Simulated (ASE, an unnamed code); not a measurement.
# A ladder of settings on antifluorite-type Na2S, size series (1488 atoms), part 2 of 2

Aim: see how far forces, energy, pressure and gap of antifluorite-type Na2S, size series (1488 atoms) move when the settings change, and what each change costs.

unnamed code; Kohn-Sham DFT, PBE, PAW (set soft_2), localised support functions (medium).

The cell: 496 S and 992 Na. The Brillouin zone is sampled at Γ only, in a cell whose shortest periodic width is 13 Å.

So far. Step 3 (Functional LDA): Forces differ from the reference by 12 meV/Å r.m.s., 11 % of their size; the pressure by -2.5 GPa and the gap by -0.22 eV. Step 4 (Own harder PAW set): Forces differ from the reference by 1.2 meV/Å r.m.s., 1.1 % of their size.

## 6. The reference in detail (continued)

States in the cell by windows of 1 eV, zero at the Fermi level; some projections on atomic orbitals stand beside the total:

```
from (eV)  to (eV)   total     S p   Na s    S s
      -14      -12     0.0     0.0    0.0    0.0
      -12      -11   884.4     0.1   98.0  782.3
      -11      -10   107.8     0.0    6.2  101.0
      -10       -4     0.0     0.0    0.0    0.0
       -4       -3    27.0    19.5    7.3    0.1
       -3       -2  1232.6   982.0  225.5   13.8
       -2       -1  1714.8  1652.1   26.8    1.7
       -1        0     0.2     0.2    0.0    0.0
        0        1     0.4     0.0    0.3    0.1
        1        2    36.1     2.7   23.9    9.2
        2        3   244.0    29.7   82.7   19.3
```

Between -26 and -14 eV lie 5946 more states.

The stored curve holds about 9912 of the 11904 electrons; the rest, give or take the few that broadening carries across the Fermi level, lie in deeper levels below its range.

Not all projections were asked for or kept, so they needn't add up to the total.

The levels nearest the highest filled one (over half full), pooled over k-points and spins:

```
level less the highest filled one (eV)  occupation
                               -0.0485           2
                               -0.0255           2
                               -0.0192           2
                               -0.0081           2
                               -0.0033           2
                                     0           2
                                  2.20           0
                                  2.29           0
                                  2.34           0
                                  2.37           0
                                  2.41           0
                                  2.45           0
```

Mean Löwdin charges: Na +0.64, S -1.18 e (they miss 0.37 % of the electrons, so they add up to more than the cell's charge). The largest share in the top eV of filled states is S p (98 % of the projected weight), and in the lowest eV of empty states Na s (66 % of the projected weight).

## 7. Structure statistics

Bonds and neighbours are counted at the geometry of the runs.

Density 1.85 g/cm³, 23.31 Å³ an atom.

Pair distribution functions g(r), in bins of 0.2 Å:

```
r (Å)  total  Na-Na   Na-S    S-S
 2.70   1.47   0.00   3.30   0.00
 2.90   4.70   0.00  10.59   0.00
 3.10   0.17   0.37   0.00   0.00
 3.30   3.30   7.43   0.00   0.00
 3.50   0.00   0.00   0.00   0.00
 3.70   0.00   0.00   0.00   0.00
 3.90   0.00   0.00   0.00   0.00
 4.10   0.00   0.00   0.00   0.00
 4.30   0.00   0.00   0.00   0.00
 4.50   1.49   2.23   0.00   4.48
 4.70   3.71   5.60   0.00  11.15
 4.90   0.00   0.00   0.00   0.00
 5.10   0.00   0.00   0.00   0.00
 5.30   1.52   0.00   3.42   0.00
 5.50   3.64   0.26   7.94   0.00
 5.70   1.43   3.21   0.00   0.00
 5.90   0.00   0.01   0.00   0.00
 6.10   0.00   0.00   0.00   0.00
 6.30   0.00   0.00   0.00   0.01
 6.50   1.20   1.81   0.00   3.58
 6.70   0.10   0.14   0.00   0.31
 6.90   0.00   0.00   0.01   0.00
 7.10   2.81   0.02   6.29   0.00
 7.30   2.83   6.11   0.27   0.00
 7.50   0.05   0.12   0.00   0.00
 7.70   0.00   0.00   0.00   0.00
 7.90   1.43   2.15   0.00   4.26
```

Bonds by pair of elements; cutoffs follow the first minimum of g(r), held within bounds set by covalent radii, and pairs that aren't listed don't count as bonded:

```
pair A-B  cutoff (Å)  bonds  mean length (Å)  spread (Å)  shortest (Å)  B about A  A about B
    Na-S        3.33   3968             2.83       0.043          2.68          4          8
```

How many atoms have how many bonded neighbours:

```
element  mean    4    8
     Na     4  992    0
      S     8    0  496
```

Bond angles, per cent of each kind in bins of 5°:

```
angle (°)  Na-S-Na  S-Na-S
    65–70     13.8     0.0
    70–75     29.0     0.0
    75–80      0.0     0.0
    80–85      0.0     0.0
    85–90      0.0     0.0
    90–95      0.0     0.0
   95–100      0.0     0.0
  100–105      0.0     0.1
  105–110     28.1    65.5
  110–115     14.8    34.5
  115–120      0.0     0.0
  120–125      0.0     0.0
  125–130      0.0     0.0
  130–135      0.0     0.0
  135–140      0.0     0.0
  140–145      0.0     0.0
  145–150      0.0     0.0
  150–155      0.0     0.0
  155–160      0.0     0.0
  160–165      0.0     0.0
  165–170      0.0     0.0
  170–175      0.1     0.0
  175–180     14.2     0.0
```

Bond angles (no mean is given where the spread exceeds 20°):

```
  angle  count  mean (°)  spread (°)
Na-S-Na  13888         -           -
 S-Na-S   5952       110         1.3
```

For some of the pairs, g(r) has its first main peak near 3.27 Å (Na-Na), 2.83 Å (Na-S) and 4.62 Å (S-S). With the cutoffs above, all Na atoms have 4 and all S atoms have 8 bonded neighbours.

Local excerpt of 13 atoms (numbers count through the whole input) about S565, which bears the longest force; x, y, z are measured from there.

```
  atom      x      y      z  distance (Å)  bonds  Löwdin charge (e)      Fx      Fy  Fz (eV/Å)
  S565   0.00   0.00   0.00          0.00      8              -1.19  -0.452   0.054     -0.323
 Na201   1.52  -1.59   1.53          2.68      4               0.64   0.179  -0.201      0.156
 Na566   1.52   1.62   1.56          2.71      4               0.64   0.232   0.114      0.104
 Na564   1.54   1.61  -1.66          2.78      4               0.63   0.151   0.053     -0.099
 Na947  -1.70  -1.63   1.53          2.81      4               0.63  -0.084   0.042      0.144
 Na185   1.55  -1.66  -1.74          2.86      4               0.63   0.054  -0.020      0.080
 Na927  -1.73  -1.54  -1.69          2.87      4               0.63   0.036  -0.209     -0.012
Na1304  -1.68   1.63  -1.69          2.89      4               0.63  -0.076   0.001     -0.044
Na1314  -1.71   1.72   1.58          2.89      4               0.63  -0.089  -0.183     -0.007
  S571   3.21  -0.04   3.17          4.51      8              -1.18  -0.096   0.191      0.235
  S568  -0.06   3.28   3.18          4.57      8              -1.18  -0.112  -0.027      0.155
  S196  -0.11  -3.25   3.23          4.58      8              -1.18   0.015  -0.038     -0.163
  S202   3.20  -3.28  -0.03          4.58      8              -1.18  -0.179   0.069     -0.153
```

The column of bonds counts only the pairs Na-S within 3.33 Å; other neighbours, such as metal atoms beside each other in a compound, aren't counted, and periodic images can show an atom twice.

## 8. Outcome

```json
{"free energy per atom": "-1292.7099 eV/atom", "density": "1.853 g/cm³", "pressure": "0.4431 GPa", "r.m.s. force component": "0.1077 eV/Å", "gap (highest filled to lowest empty level)": "2.203 eV", "wall time of the 3 DFT runs": "2.4 min"}
```

What this shows: Changes of model move the forces as follows: own harder PAW set (1.1 %) and functional LDA (11 %). No finished run tests a denser k-mesh on its own, so convergence there is open.

The highest filled and lowest empty levels differ by 2.20 eV at Γ alone; the mesh holds the band edges only if they fold onto it, so the gap at this level can be narrower or closed, while semilocal functionals tend to narrow gaps against experiment. With the cutoffs above, all Na atoms have 4 and all S atoms have 8 bonded neighbours.

What to keep in mind: The geometry was built by rule, was displaced at random and isn't relaxed at this level: its force components are 0.11 eV/Å r.m.s.

Run times and hardware (unnamed code, SCF and DOS, Na2S, 1488 atoms, k-mesh 1×1×1), all on 1 × NVIDIA GB200 with 32 threads of Arm Neoverse V2, shared host:

| level | cutoff | wall time |
| --- | --- | --- |
| PBE, medium-accuracy support functions | 420 eV | 44 s |
| LDA, medium-accuracy support functions | 420 eV | 42 s |
| PBE, medium-accuracy support functions | 700 eV | 59 s |

[Logs are printed without paths, hosts, clocks, repeated set-up lines and the standing remarks that a program may print on its own settings, such as how far it seeks lower states.]

[Hosts, paths, dates, database ids (printed as entryN), source tags and the programs' standing remarks are cut or masked in the printed files.]
